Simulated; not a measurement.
# NaVSe3 (model cell, started as cubic perovskite with V in the octahedra), mode at q = (0, 0, -0.5) of 128.8i cm⁻¹, pattern of space group no. 51: energy from the parent against largest atomic shift, fitted and tested on a withheld row

System: NaVSe3 (model cell, started as cubic perovskite with V in the octahedra), mode at q = (0, 0, -0.5) of 128.8i cm⁻¹, pattern of space group no. 51, 2 Na, 2 V and 6 Se in the cell. Cell as run: a = 4.899, b = 4.899, c = 9.798 Å, angles 90.0, 90.0, 90.0°, 10 atoms. From the study “NaVSe3 (model cell, started as cubic perovskite with V in the octahedra): a soft mode frozen in”.

Method: DFT PBE, scalar-relativistic, plane waves, PAW. Settings shared by all rows: cutoff 420 eV, Methfessel-Paxton occupations, smearing width 0.15 eV. Each path keeps the symmetry of its pattern, so a lower phase may lie along a pattern not tried. The phonon runs are without spin polarisation, although V often carries a moment. A phonon run warned that its eigensolver left some bands unconverged in a pass. The starting cell was built on a prototype and not taken from a measurement, so the phase need not exist.

The table, with one value held back:

```csv
largest atomic shift (Å),energy from the parent (meV/atom)
0,0.00
0.04,-0.62
0.08,-2.47
0.14,-7.60
0.22,?
0.32,-21.66
0.45,10.62
```

What energy from the parent should the row at largest atomic shift = 0.22 Å hold? Fit a suitable law to the other rows.

**Law.** Measured from the parent, where it is zero, the energy is expanded in even powers of the amplitude, as for a mode whose two signs are alike. In symbols, E = c2 u² + c4 u⁴ + c6 u⁶, with energy from the parent in meV/atom.

**Fit.** Least squares on 5 rows gives c2 = -419.46, c4 = 1723.37 and c6 = 2997.69.

```
largest atomic shift (Å)  computed      fit  computed − fit
                    0.04     -0.62   -0.667           0.047
                    0.08     -2.47   -2.613           0.143
                    0.14     -7.60   -7.537          -0.063
                    0.32    -21.66  -21.663           0.003
                    0.45     10.62   10.620           0.000
```

The quadratic term is negative, so the parent is unstable along this mode; the fit's minimum lies at u = 0.312 Å, 21.7 meV/atom down.

**Prediction.** At largest atomic shift = 0.22 Å the law predicts -15.925 meV/atom. The computed value is -17.58 meV/atom, 1.655 below the prediction (10.4 % of it). The row lies between fitted rows, so this is an interpolation. The miss is 23 times the rms residual of the fit, 0.073.

So the prediction fails: the law follows the fitted rows but not this one.

Measured cost of this study's runs, whether or not they are used above (PBE, NaVSe3, cutoff 420 eV), all on 8 threads of Arm Neoverse N1, shared host:

| run | atoms | k-mesh | q-mesh | runs | wall time |
| --- | --- | --- | --- | --- | --- |
| SCF | 5 | 4×4×4 | – | 1 | 2.9 s |
| cell relaxation | 5 | 6×6×6 | – | 5 | 11 s to 6.7 min each |
| DFPT phonons | 5 | 6×6×6 | 2×2×2 | 1 | 6.6 min |
| SCF | 10 | 6×6×6 | – | 14 | 5 to 16 s each |
| cell relaxation | 10 | 6×6×6 | – | 4 | 51 s to 2.3 min each |
| DFPT phonons | 10 | 6×6×6 | – | 3 | 19 to 30 min each |
| SCF | 5 | 6×6×6 | – | 26 | 1.8 to 12 s each |
| DFPT phonons | 5 | 6×6×6 | – | 2 | 91 s to 1.7 min each |
| DFPT phonons and Raman tensors | 5 | 6×6×6 | – | 1 | 20 min |
| SCF | 10 | 6×6×4 | – | 15 | 6.5 to 11 s each |
| cell relaxation | 10 | 6×6×4 | – | 1 | 8.9 min |
| DFPT phonons | 10 | 6×6×4 | – | 1 | 13 min |

[Logs are printed without paths, hosts, clocks, repeated set-up lines and the standing remarks that a program may print on its own settings, such as how far it seeks lower states.]

[Hosts, paths, dates, database ids (printed as entryN), source tags and the programs' standing remarks are cut or masked in the printed files.]
